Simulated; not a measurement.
**Simulated STM of Co monolayer on Ir(111), started antiferromagnetic**

Aim: Tersoff-Hamann images and vacuum spectra of Co monolayer on Ir(111), started antiferromagnetic.

Program: an electronic-structure code. Level of theory: plane-wave DFT, PBE, built-in PAW, in the first sound run; inputs show where later runs differ. Results are calculated unless marked as measured.

In doubt: warnings of the run leave room for a lower electronic state, so energies may not be the lowest and differences between runs may mislead.

### Step 1. The starting structure

The cell holds 10 atoms: 8 Ir and 2 Co. Cell: a = 5.431 Å, b = 2.715 Å, c = 25.727 Å, α = 90.0°, β = 90.0°, γ = 60.0°. Vacuum lies along c.

Coordinates:

```cif
data_structure
_symmetry_space_group_name_H-M 'P 1'
_symmetry_Int_Tables_number 1
_cell_length_a 5.4306
_cell_length_b 2.7153
_cell_length_c 25.7266
_cell_angle_alpha 90.000
_cell_angle_beta 90.000
_cell_angle_gamma 60.000
_cell_volume 328.53
loop_
_atom_site_label
_atom_site_type_symbol
_atom_site_fract_x
_atom_site_fract_y
_atom_site_fract_z
_atom_site_occupancy
Ir1 Ir 0.33333 0.66667 0.33040 1
Ir2 Ir 0.83333 0.66667 0.33040 1
Ir3 Ir 0.00000 0.00000 0.41657 1
Ir4 Ir 0.50000 0.00000 0.41657 1
Ir5 Ir 0.16667 0.33333 0.50275 1
Ir6 Ir 0.66667 0.33333 0.50275 1
Ir7 Ir 0.33333 0.66667 0.58893 1
Ir8 Ir 0.83333 0.66667 0.58893 1
Co9 Co 0.00000 0.00000 0.66960 1
Co10 Co 0.50000 0.00000 0.66960 1
```

### Step 2. Relaxation

The structure is relaxed first, because levels and dipoles at a surface follow the positions of the outer atoms.

input.yaml

```yaml
crystal:
  lattice:
    - [5.4305800795, 0.0, 0.0]
    - [1.3576450199, 2.3515101531, 0.0]
    - [0.0, 0.0, 25.7265878986]
  atoms:
    - { symbol: Ir, position: [0.33333333, 0.66666667, 0.3303974874] }
    - { symbol: Ir, position: [0.83333333, 0.66666667, 0.3303974874] }
    - { symbol: Ir, position: [0.0, 0.0, 0.4165738992] }
    - { symbol: Ir, position: [0.5, 0.0, 0.4165738992] }
    - { symbol: Ir, position: [0.16666667, 0.33333333, 0.502750311] }
    - { symbol: Ir, position: [0.66666667, 0.33333333, 0.502750311] }
    - { symbol: Ir, position: [0.33333333, 0.66666667, 0.5889267228] }
    - { symbol: Ir, position: [0.83333333, 0.66666667, 0.5889267228] }
    - { symbol: Co, position: [0.0, 0.0, 0.6696025126], spin: 3.0 }
    - { symbol: Co, position: [0.5, 0.0, 0.6696025126], spin: -3.0 }
magnetization:
  spin_polarized: true
kpoints:
  mp_grid: { grid: [6, 12, 1] }
hamiltonian:
  xc: pbe
scf:
  occupations: { method: fermi_dirac, width: 0.1 }
  convergence: { dr2_threshold: 1.0e-08 }
efield:
  axis: 3
  dipole_correction: true
  ramp_position: 0.97
  ramp_width: 0.06
relax:
  f_tol: 0.015
  max_steps: 90
  constraints: [{ sites: [0, 1, 2, 3] }]
output:
  write_potential: true
  write_density: true
  volumetric_format: npy
```

The run is started by

```
$ dft run input.yaml --threads 4 --pin off --max-ram 6144MiB --backend cpu --events-out ev --progress --plain --runs-dir out
```

Numbers of over 12 decimals in the logs are rounded to 6 here.

Output:

```text
Engine: dft, aarch64-unknown-linux-gnu
Pseudopotentials: kind: paw
Pseudopotential: Ir, paw, valence charge 17, recommended cutoff 420 eV (normal), Ir.paw
Pseudopotential: Co, paw, valence charge 17, recommended cutoff 420 eV (normal), Co.paw
Functional definition: PBE
  parameter kappa = 0.804
  parameter beta = 0.066725
  exchange = pbe_x(kappa = kappa, mu = beta*pi^2/3)
  correlation = pbe_c(beta = beta)
Crystal: 10 atoms, lattice volume = 328.530 Å³
Basis set: ecut = 420 eV, 6423 PW (Γ), exchange–correlation on 80×40×360 points (8 copies of the dense FFT grid, shifted against one another)
Bands: 106, of which v1, the nominal top of the filled ones, is band 85 counted from 1 (84 counted from 0)
Symmetry: 2 space group operations
k-points: 25 of 72 (time reversal used)
Non-local potential: Ir, projectors of the file, l = 0: 3, l = 1: 2, l = 2: 2, l = 3: 1
Non-local potential: Co, projectors of the file, l = 0: 3, l = 1: 2, l = 2: 3, l = 3: 1
PAW form: soft (Blöchl's): semilocal exchange-correlation on the pseudo side does not see the compensation charge
PAW one-centre angular grid: Ir, 590 points (default); XC on 64 Gauss nodes
PAW one-centre angular grid: Co, 590 points (default); XC on 64 Gauss nodes
Initial density: superposition of atomic densities (neutral atoms: chi_scale 0, normalization atom)
Starting moments: Σ|m| = 6 μB on 2 of 10 sites
Initial wavefunctions: pseudopotential atomic-orbital guess
Functional: x = pbe(κ = 0.804, μ = 0.219515), c = pbe(β = 0.066725)
SCF iter   1: F=—  HF=-105730.341994 eV  |F-HF|=—  |Δ(HF+E_count)|=         —  Δρ=2.00e-2 (↑2.00e-2 ↓2.00e-2)  dr2=7.51e0  dr2_m=3.47e-1  M=-0.000 μB ∫|m|=5.467 μB  β_m=0.30  ethr=3.10e-3  p=0.000 e·Å  D=2.63e-7 V/Å  ΔV_dip=-0.00 eV  dr2_dipole=2.77e-1  V_vac-E_F(+/−)=6.59/6.59 eV  ⟨swp⟩=7.5  Hψ=23073  notcnv=0  defer=119
Mixer restart at iter 1: flushing history
efield: sawtooth ramp at fractional position 0.9700 (set: `efield.ramp_position`, or a place that a band, a saddle search or an elastic batch's reference lends), width 0.0600; the density the first Hamiltonian is built on has a dipole p = 0.000 e·Å; the dipole correction subtracts the counter field D = 2.63e-7 V/Å, which shifts the + side's vacuum level by -0.00 eV against the − side's; the planar-averaged density in the ramp window peaks in size at 1.3e-5 e/Å³
preconditioner: auto → LDOS  [metal: Δε(μ)=0.007 eV  Ē_g=7.095 eV  σ=0.100 eV  W_gap=0.02  n_scr=68 (ndim 8)  ℏωp=19.4 eV  f_vac=0.523  D(μ)=12.96/eV (n_scr^D=80)]
spin=Collinear: LDOS preconditioning applied to the charge; magnetization (m = ρ↑ − ρ↓) channel mixes plain (no charge-response kernel on spin).
SCF iter   2: F=—  HF=-105729.863802 eV  |F-HF|=—  |Δ(HF+E_count)|=   4.78e-1  Δρ=1.52e-2 (↑1.52e-2 ↓1.52e-2)  dr2=2.73e0  dr2_m=3.69e-1  M=-0.000 μB ∫|m|=5.299 μB  β_m=0.49  ethr=3.10e-3  p=0.016 e·Å  D=9.02e-3 V/Å  ΔV_dip=-0.23 eV  dr2_dipole=9.62e-2  V_vac-E_F(+/−)=5.99/6.23 eV  ⟨swp⟩=2.3  Hψ=7281  notcnv=0  defer=242
density mixer auto → msr1: a metal under ldos (density of states about μ 2.44 of a free-electron gas's, 68 screened modes)
SCF iter   3: F=—  HF=-105730.289661 eV  |F-HF|=—  |Δ(HF+E_count)|=   4.26e-1  Δρ=1.13e-2 (↑1.13e-2 ↓1.13e-2)  dr2=1.22e-1  dr2_m=3.61e-1  M=-0.001 μB ∫|m|=4.886 μB  β_m=0.75  ethr=1.61e-3  p=0.047 e·Å  D=2.60e-2 V/Å  ΔV_dip=-0.67 eV  dr2_dipole=1.34e-2  V_vac-E_F(+/−)=5.12/5.79 eV  ⟨swp⟩=2.5  Hψ=7920  notcnv=0  defer=242
SCF iter   4: F=—  HF=-105730.713588 eV  |F-HF|=—  |Δ(HF+E_count)|=         —  Δρ=1.64e-2 (↑1.63e-2 ↓1.64e-2)  dr2=5.91e-1  dr2_m=7.70e-1  M=-0.000 μB ∫|m|=4.097 μB  β_m=0.75  ethr=7.18e-5  p=0.049 e·Å  D=2.68e-2 V/Å  ΔV_dip=-0.69 eV  dr2_dipole=2.06e-1  V_vac-E_F(+/−)=4.88/5.57 eV  ⟨swp⟩=3.2  Hψ=12654  notcnv=0  defer=242
SCF iter   5: F=—  HF=-105730.704766 eV  |F-HF|=—  |Δ(HF+E_count)|=   8.82e-3  Δρ=4.19e-3 (↑4.19e-3 ↓4.19e-3)  dr2=3.02e-2  dr2_m=4.91e-2  M=0.001 μB ∫|m|=4.049 μB  β_m=0.85  ethr=7.18e-5  p=0.048 e·Å  D=2.64e-2 V/Å  ΔV_dip=-0.68 eV  dr2_dipole=2.09e-4  V_vac-E_F(+/−)=4.81/5.49 eV  ⟨swp⟩=2.0  Hψ=8305  notcnv=0  defer=244
SCF iter   6: F=—  HF=-105730.710697 eV  |F-HF|=—  |Δ(HF+E_count)|=   5.93e-3  Δρ=1.20e-3 (↑1.20e-3 ↓1.20e-3)  dr2=2.16e-2  dr2_m=3.03e-3  M=0.001 μB ∫|m|=3.965 μB  β_m=0.86  ethr=1.78e-5  p=0.052 e·Å  D=2.87e-2 V/Å  ΔV_dip=-0.74 eV  dr2_dipole=7.08e-3  V_vac-E_F(+/−)=4.77/5.51 eV  ⟨swp⟩=2.6  Hψ=11001  notcnv=0  defer=252
SCF iter   7: F=—  HF=-105730.709096 eV  |F-HF|=—  |Δ(HF+E_count)|=   1.60e-3  Δρ=4.87e-4 (↑4.87e-4 ↓4.83e-4)  dr2=3.37e-3  dr2_m=3.15e-5  M=0.001 μB ∫|m|=3.965 μB  β_m=0.68  ethr=1.27e-5  p=0.053 e·Å  D=2.91e-2 V/Å  ΔV_dip=-0.75 eV  dr2_dipole=2.30e-4  V_vac-E_F(+/−)=4.76/5.51 eV  ⟨swp⟩=3.2  Hψ=11253  notcnv=0  defer=252
SCF iter   8: F=—  HF=-105730.708235 eV  |F-HF|=—  |Δ(HF+E_count)|=   8.60e-4  Δρ=1.11e-4 (↑1.09e-4 ↓1.11e-4)  dr2=4.62e-5  dr2_m=1.80e-5  M=0.000 μB ∫|m|=3.963 μB  β_m=0.76  ethr=1.98e-6  p=0.054 e·Å  D=2.95e-2 V/Å  ΔV_dip=-0.76 eV  dr2_dipole=1.07e-7  V_vac-E_F(+/−)=4.75/5.51 eV  ⟨swp⟩=2.2  Hψ=8352  notcnv=0  defer=252
SCF iter   9: F=—  HF=-105730.708323 eV  |F-HF|=—  |Δ(HF+E_count)|=   8.80e-5  Δρ=5.86e-5 (↑5.76e-5 ↓5.86e-5)  dr2=3.51e-5  dr2_m=6.37e-6  M=0.000 μB ∫|m|=3.960 μB  β_m=0.79  ethr=2.72e-8  p=0.054 e·Å  D=2.97e-2 V/Å  ΔV_dip=-0.76 eV  dr2_dipole=6.71e-6  V_vac-E_F(+/−)=4.75/5.51 eV  ⟨swp⟩=3.0  Hψ=11557  notcnv=0  defer=252
SCF iter  10: F=—  HF=-105730.708327 eV  |F-HF|=—  |Δ(HF+E_count)|=   3.46e-6  Δρ=2.51e-5 (↑2.51e-5 ↓2.48e-5)  dr2=6.08e-6  dr2_m=9.56e-7  M=0.000 μB ∫|m|=3.959 μB  β_m=0.89  ethr=2.06e-8  p=0.054 e·Å  D=2.98e-2 V/Å  ΔV_dip=-0.77 eV  dr2_dipole=1.38e-6  V_vac-E_F(+/−)=4.74/5.51 eV  ⟨swp⟩=2.2  Hψ=8728  notcnv=0  defer=252
SCF iter  11: F=—  HF=-105730.708330 eV  |F-HF|=—  |Δ(HF+E_count)|=   3.22e-6  Δρ=1.46e-5 (↑1.44e-5 ↓1.46e-5)  dr2=2.11e-6  dr2_m=2.43e-7  M=0.000 μB ∫|m|=3.960 μB  β_m=0.89  ethr=3.57e-9  p=0.054 e·Å  D=2.98e-2 V/Å  ΔV_dip=-0.77 eV  dr2_dipole=2.45e-10  V_vac-E_F(+/−)=4.75/5.51 eV  ⟨swp⟩=2.7  Hψ=10177  notcnv=0  defer=252
SCF iter  12: F=—  HF=-105730.708330 eV  |F-HF|=—  |Δ(HF+E_count)|=   3.77e-7  Δρ=9.73e-6 (↑9.54e-6 ↓9.73e-6)  dr2=9.15e-7  dr2_m=1.50e-7  M=-0.000 μB ∫|m|=3.960 μB  β_m=0.87  ethr=1.24e-9  p=0.054 e·Å  D=2.98e-2 V/Å  ΔV_dip=-0.77 eV  dr2_dipole=2.53e-8  V_vac-E_F(+/−)=4.75/5.51 eV  ⟨swp⟩=2.9  Hψ=10590  notcnv=0  defer=252
[...]
SCF iter   5: F=—  HF=-105730.750303 eV  |F-HF|=—  |Δ(HF+E_count)|=   1.08e-4  Δρ=7.93e-5 (↑7.93e-5 ↓7.93e-5)  dr2=2.45e-5  dr2_m=1.74e-5  M=-0.000 μB ∫|m|=3.885 μB  β_m=0.62  ethr=4.42e-7  p=0.054 e·Å  D=3.00e-2 V/Å  ΔV_dip=-0.77 eV  dr2_dipole=1.10e-5  V_vac-E_F(+/−)=4.74/5.51 eV  ⟨swp⟩=2.2  Hψ=7696  notcnv=0  defer=242
SCF iter   6: F=—  HF=-105730.750305 eV  |F-HF|=—  |Δ(HF+E_count)|=   1.65e-6  Δρ=1.96e-5 (↑1.96e-5 ↓1.96e-5)  dr2=2.49e-6  dr2_m=7.93e-7  M=-0.000 μB ∫|m|=3.885 μB  β_m=0.55  ethr=1.44e-8  p=0.055 e·Å  D=3.01e-2 V/Å  ΔV_dip=-0.77 eV  dr2_dipole=8.84e-8  V_vac-E_F(+/−)=4.74/5.51 eV  ⟨swp⟩=2.7  Hψ=9422  notcnv=0  defer=242
SCF iter   7: F=—  HF=-105730.750305 eV  |F-HF|=—  |Δ(HF+E_count)|=   2.75e-7  Δρ=7.49e-6 (↑7.49e-6 ↓7.49e-6)  dr2=3.48e-7  dr2_m=1.38e-7  M=-0.000 μB ∫|m|=3.885 μB  β_m=0.61  ethr=1.47e-9  p=0.055 e·Å  D=3.01e-2 V/Å  ΔV_dip=-0.77 eV  dr2_dipole=1.02e-7  V_vac-E_F(+/−)=4.74/5.51 eV  ⟨swp⟩=2.4  Hψ=10281  notcnv=0  defer=242
SCF iter   8: F=—  HF=-105730.750305 eV  |F-HF|=—  |Δ(HF+E_count)|=   9.46e-8  Δρ=4.00e-6 (↑3.99e-6 ↓4.00e-6)  dr2=1.68e-7  dr2_m=3.05e-8  M=-0.000 μB ∫|m|=3.886 μB  β_m=0.60  ethr=2.04e-10  p=0.055 e·Å  D=3.01e-2 V/Å  ΔV_dip=-0.77 eV  dr2_dipole=2.06e-8  V_vac-E_F(+/−)=4.74/5.51 eV  ⟨swp⟩=2.7  Hψ=10584  notcnv=0  defer=242
SCF iter   9: F=—  HF=-105730.750305 eV  |F-HF|=—  |Δ(HF+E_count)|=   4.76e-9  Δρ=2.02e-6 (↑2.02e-6 ↓2.02e-6)  dr2=2.46e-8  dr2_m=8.95e-9  M=-0.000 μB ∫|m|=3.886 μB  β_m=0.59  ethr=9.89e-11  p=0.055 e·Å  D=3.01e-2 V/Å  ΔV_dip=-0.78 eV  dr2_dipole=8.60e-10  V_vac-E_F(+/−)=4.74/5.51 eV  ⟨swp⟩=2.2  Hψ=8139  notcnv=0  defer=242
SCF iter  10: F=—  HF=-105730.750305 eV  |F-HF|=—  |Δ(HF+E_count)|=   8.12e-9  Δρ=8.41e-7 (↑8.41e-7 ↓8.41e-7)  dr2=1.76e-9  dr2_m=1.24e-9  M=-0.000 μB ∫|m|=3.886 μB  β_m=0.79  ethr=1.44e-11  p=0.055 e·Å  D=3.01e-2 V/Å  ΔV_dip=-0.78 eV  dr2_dipole=2.36e-11  V_vac-E_F(+/−)=4.74/5.51 eV  ⟨swp⟩=3.1  Hψ=9879  notcnv=0  defer=242
SCF iter  11: F=-105730.750305 eV  HF=-105730.750305 eV  |F-HF|=9.26e-9  |Δ(HF+E_count)|=   1.80e-8  Δρ=5.36e-7 (↑5.29e-7 ↓5.36e-7)  dr2=7.22e-9  dr2_m=4.39e-10  M=0.000 μB ∫|m|=3.886 μB  ethr=1.03e-12  p=0.055 e·Å  D=3.01e-2 V/Å  ΔV_dip=-0.78 eV  dr2_dipole=2.85e-9  V_vac-E_F(+/−)=4.74/5.51 eV  ⟨swp⟩=6.2  Hψ=34945  notcnv=0
SCF 4 converged in 11 iterations: F = -105730.750305 eV  dr2 = 7.22e-9
relax step   4: F+E_penalty+E_count = -105730.75030522 eV  Δ(F+E_penalty+E_count) = -1.505e-3 eV  max|allowed force component| = 1.180e-2 eV/Å  Δτ_max = 0.0170 Å  (11 SCF iters, accepted)
NSCF: frozen V_eff on 25 k-points
the band table was solved once a step of the walk had ended and its energy, with any forces and stress, was formed, with the checks that follow a solve (27959 applications of the Hamiltonian). They found nothing against the state; the energy, forces and stress were not computed again (output.eigenvalues in the input reference)
WARN: The output density's exchange-correlation potential varies sharply where the density is thin. Do not read a vacuum level from v_tot or v_xc, or from such a field of the output density. On a cell that repeats whose density bears no net charge and no dipole along the vacuum's axis use v_es (v_loc + v_h of the components); under efield.dipole_correction with no amplitude use v_es + v_field, which holds any externa [...]
WARN: an SCF from ferromagnetic starting moments (0.00, 0.00, 0.00, 0.00, 0.00, 0.00, 0.00, 0.00, -3.00, -3.00 Bohr magnetons, atom by atom) was not made, by what the run has read of turns of its moments that order reads lower: the deck asks for what bars it, or types moments that do (magnetization.spin_polarized, in the input reference, names some of the keys), or the run goes by scf.lower_state_search: light, the default, which as a rule tries one only behind a close that has lost an order of both signs, or on which an open d or half-filled 4f shell of a PAW file has lost a moment that was set nearer to Hund's than to what is left; [rest of the remark cut]
SCF converged after 11 iterations
Magnetization: 0.0000 μB (85.0000 up, 85.0000 down)
Absolute magnetization: 3.8894 μB (∫|ρ↑−ρ↓|, with the PAW one-centre terms)
Spin contamination: 1.5116 ħ² per cell (⟨S²⟩ above its minimum at these occupations)
Per-site moments (μB) at R_I (Å): [(0.046844, 1.120057), (-0.046844, 1.120057), (-0.00728279, 1.120057), (0.00728279, 1.120057), (0.060419, 1.120057), (-0.060419, 1.120057), (-0.035134, 1.050762), (0.035134, 1.050762), (1.622554, 1.050762), (-1.622553, 1.050762)]
Free energy (F): -105730.750305 eV
Harris-Foulkes:  -105730.750305 eV  (|F-HF|=9.26e-9)
Internal energy: -105730.335606 eV  (E = F + TS)
E sigma→0 (E₀):  -105730.542956 eV
Entropy (-TS):   -0.414699 eV (-41.470 meV/atom)
Fermi energy:    7.125574 eV
Dipole field:    D = 0.030182 V/Å  (p = 0.054797 e·Å, saw-weighted, corrected)
Work function:   Φ+ = 4.7364 eV   Φ− = 5.5129 eV
Levels:          The Fermi level and band energies are counted from a zero that moves with the ramp; work functions are not
--- Per-component energies (eV) ---
  E_band       = -4037.357467
  E_kinetic    = 5874.069459
  E_local      = -309489.612365  (includes V_loc(G=0)·N_el)
  E_nonlocal   = 1498.955150
  E_hartree    = 151858.294600
  E_xc         = -2452.745181
  E_vxc        = -2798.772889  (∫ρ·V_xc dr)
  E_paw        = -76821.190777  (= ΣΔE_a)
  E_vpaw       = -2838.293357  (= ΣTr[D̂ρ^β])
  E_aug_tail   = 0.000614  (compensation charges beyond the density's cutoff)
  E_efield     = 0.000827  (sawtooth field / dipole correction)
  E_vefield    = -0.286069  (∫n·V_field dr)
  E_ewald      = 123801.892067
  E_smearing   = -0.414699  (= −TS)
  E_closure    = 0.000000  (closes the sum)
  Σ components = -105730.750305   (vs F -105730.750305, Δ=0.00e0)
--- Forces (eV/Å), atoms counted from 1 ---
  atom   1  Ir     0.00020974    -0.00012109     0.16652211
  atom   2  Ir     0.00020977    -0.00012111     0.16652212
  atom   3  Ir    -0.00037619     0.00021719    -0.15918043
  atom   4  Ir    -0.00037625     0.00021723    -0.15918049
  atom   5  Ir     0.00059031    -0.00034082    -0.01179565
  atom   6  Ir     0.00059027    -0.00034079    -0.01179566
  atom   7  Ir    -0.00228654     0.00132013     0.00613154
  atom   8  Ir    -0.00228594     0.00131979     0.00613164
  atom   9  Co     0.00186105    -0.00107448    -0.00168974
  atom  10  Co     0.00186098    -0.00107444    -0.00169032
  max |Σ_I F_I| component: 2.49e-5 eV/Å
--- Band table (eV; the first three rows and the last of 50) ---
  k-point 0 ↑: bands = [... 81 lower, 6.7465, 6.8059, 6.9809, 7.3353, 7.3502, 7.3696, 7.5737, 7.6554, ... 17 higher]
  k-point 1 ↑: bands = [... 81 lower, 6.5019, 6.5974, 6.7669, 7.0186, 7.0825, 7.3396, 7.5063, 7.5761, ... 17 higher]
  k-point 2 ↑: bands = [... 81 lower, 6.2893, 6.4557, 6.5386, 6.6710, 6.7899, 6.9524, 7.3014, 7.3966, ... 17 higher]
  k-point 24 ↓: bands = [... 81 lower, 6.6101, 6.7849, 7.3579, 7.3772, 7.9219, 7.9631, 8.0387, 8.3597, ... 17 higher]
--- Relaxed structure (4 steps of the walk, 4 accepted, 0 SCFs on fresh bases) ---
  F+E_penalty+E_count = -105730.75030522 eV   max|allowed force component| = 1.180e-2 eV/Å
  atoms:
    - { symbol: Ir, position: [0.33333333, 0.66666667, 0.3303974874] }
    - { symbol: Ir, position: [0.83333333, 0.66666667, 0.3303974874] }
    - { symbol: Ir, position: [0.0, 0.0, 0.416574] }
    - { symbol: Ir, position: [0.500000, 0.0, 0.416574] }
    - { symbol: Ir, position: [0.166168, 0.333832, 0.503170] }
    - { symbol: Ir, position: [0.666168, 0.333832, 0.503170] }
    - { symbol: Ir, position: [0.332887, 0.667113, 0.591186] }
    - { symbol: Ir, position: [0.832887, 0.667113, 0.591186] }
    - { symbol: Co, position: [0.00197439, -0.00197439, 0.669572] }
    - { symbol: Co, position: [0.501974, -0.00197439, 0.669572] }
```

It took 5.2 min on 4 threads of Arm Neoverse V1, shared host; peak memory 1.8 GiB; 21 min of CPU time.

The steps of the relaxation:

```csv
step,energy less that of the first step (eV),largest force component (eV/Å)
1,0.0000,0.7465
2,-0.0179,0.2350
3,-0.0405,0.0880
4,-0.0420,0.0118
```

Forces are held to the 2 operations that the run works with; a distortion that breaks them can't arise in this run.

The atoms that moved most (Å):

```csv
atom,dx,dy,dz,length
Ir7,-0.002,0.001,0.058,0.058
Ir8,-0.002,0.001,0.058,0.058
Ir5,-0.002,0.001,0.011,0.011
Ir6,-0.002,0.001,0.011,0.011
Co10,0.008,-0.005,-0.001,0.009
Co9,0.008,-0.005,-0.001,0.009
```

The relaxed structure:

```cif
data_structure
_symmetry_space_group_name_H-M 'P 1'
_symmetry_Int_Tables_number 1
_cell_length_a 5.4306
_cell_length_b 2.7153
_cell_length_c 25.7266
_cell_angle_alpha 90.000
_cell_angle_beta 90.000
_cell_angle_gamma 60.000
_cell_volume 328.53
loop_
_atom_site_label
_atom_site_type_symbol
_atom_site_fract_x
_atom_site_fract_y
_atom_site_fract_z
_atom_site_occupancy
Ir1 Ir 0.33333 0.66667 0.33040 1
Ir2 Ir 0.83333 0.66667 0.33040 1
Ir3 Ir 0.00000 0.00000 0.41657 1
Ir4 Ir 0.50000 0.00000 0.41657 1
Ir5 Ir 0.16617 0.33383 0.50317 1
Ir6 Ir 0.66617 0.33383 0.50317 1
Ir7 Ir 0.33289 0.66711 0.59119 1
Ir8 Ir 0.83289 0.66711 0.59119 1
Co9 Co 0.00197 0.99803 0.66957 1
Co10 Co 0.50197 0.99803 0.66957 1
```

This step gave:

- energy at zero smearing: -105730.5430 eV
- work function, upper face: 4.736 eV
- work function, lower face: 5.513 eV
- dipole along the normal: 0.05480 e·Å
- step between the vacuum levels: -0.7765 eV

Site moment by atom:

```csv
atom,site moment (μB)
Ir1,0.05
Ir2,-0.05
Ir3,-0.01
Ir4,0.01
Ir5,0.06
Ir6,-0.06
Ir7,-0.04
Ir8,0.04
Co9,1.62
Co10,-1.62
```

The relaxation took 4 steps and lowered the energy by 0.042 eV; the largest force on the free atoms ends at 0.012 eV/Å.

The work function of the upper face is 4.74 eV.

[end of part 1 of 3]

[Logs are printed without paths, hosts, clocks, repeated set-up lines and the standing remarks that a program may print on its own settings, such as how far it seeks lower states.]

[Hosts, paths, dates, database ids (printed as entryN), source tags and the programs' standing remarks are cut or masked in the printed files.]
